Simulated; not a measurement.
Entries from a set of simulations; values are calculated unless marked as measured.

```
! title: Simulated STM of Ni(531)
! method: plane-wave DFT, PBE, built-in PAW; Tersoff-Hamann images (and 1 further level or step)
! program: unnamed code
! settings of one run: cutoff 420 eV, 14×14×1 k-mesh, Fermi-Dirac occupations, smearing width 0.05 eV, collinear spin, surface Ni(531), biases (-0.05, -0.4, -1.2, 0.05, 0.4, 1.2) V, heights (2.5, 4) Å, PAW set soft 2, starting moments 0.7 0.7 0.7 0.7 0.7 0.7 0.7 0.7 0.7 0.7 0.7 μB
! cost: 4 runs, 10 min in all on 4 threads of Intel Xeon 6975P-C (Granite Rapids), shared host (the runs of this entry)
! notes: The run is spin-polarised, with a total moment of 7.78 μB a cell (absolute 8.81). The program’s warnings: moment headroom below auto and xc potential rough in thin density. Windows of 0.1 eV or less hold few states of the mesh, so their images are sensitive to sampling. The in-plane cell was held at the value typed in, not relaxed.
! work function: 4.50 eV
! filled states, sample bias -0.05 V, setpoint the mean density at 2.5 Å: corrugation 0.61 Å, highest over Ni
! filled states, sample bias -0.05 V, setpoint the mean density at 4 Å: corrugation 0.25 Å, highest over Ni
! filled states, sample bias -0.4 V, setpoint the mean density at 2.5 Å: corrugation 0.67 Å, highest over Ni
! filled states, sample bias -0.4 V, setpoint the mean density at 4 Å: corrugation 0.30 Å, highest over Ni
! filled states, sample bias -1.2 V, setpoint the mean density at 2.5 Å: corrugation 0.62 Å, highest over Ni
! filled states, sample bias -1.2 V, setpoint the mean density at 4 Å: corrugation 0.26 Å, highest over Ni
! empty states, sample bias +0.05 V, setpoint the mean density at 2.5 Å: corrugation 0.57 Å, highest over Ni
! empty states, sample bias +0.05 V, setpoint the mean density at 4 Å: corrugation 0.22 Å, highest over Ni
! empty states, sample bias +0.4 V, setpoint the mean density at 2.5 Å: corrugation 0.75 Å, highest over Ni
! empty states, sample bias +0.4 V, setpoint the mean density at 4 Å: corrugation 0.33 Å, highest over Ni
! empty states, sample bias +1.2 V, setpoint the mean density at 2.5 Å: corrugation 0.64 Å, highest over Ni
! empty states, sample bias +1.2 V, setpoint the mean density at 4 Å: corrugation 0.25 Å, highest over Ni
CELL_PARAMETERS angstrom
4.31110 0.00000 0.00000
-0.71852 4.25080 0.00000
0.00000 0.00000 22.94989
ATOMIC_POSITIONS crystal
Ni 0.77143 0.62857 0.37037
Ni 0.02857 0.17143 0.39630
Ni 0.28571 0.71429 0.42222
Ni 0.54187 0.25407 0.44375
Ni 0.79732 0.79740 0.47086
Ni 0.05562 0.34116 0.49802
Ni 0.31580 0.88915 0.52381
Ni 0.57377 0.43525 0.55081
Ni 0.82531 0.97270 0.57622
Ni 0.08557 0.51657 0.59906
Ni 0.33633 0.05876 0.62153
```

[Logs are printed without paths, hosts, clocks, repeated set-up lines and the standing remarks that a program may print on its own settings, such as how far it seeks lower states.]

[Hosts, paths, dates, database ids (printed as entryN), source tags and the programs' standing remarks are cut or masked in the printed files.]
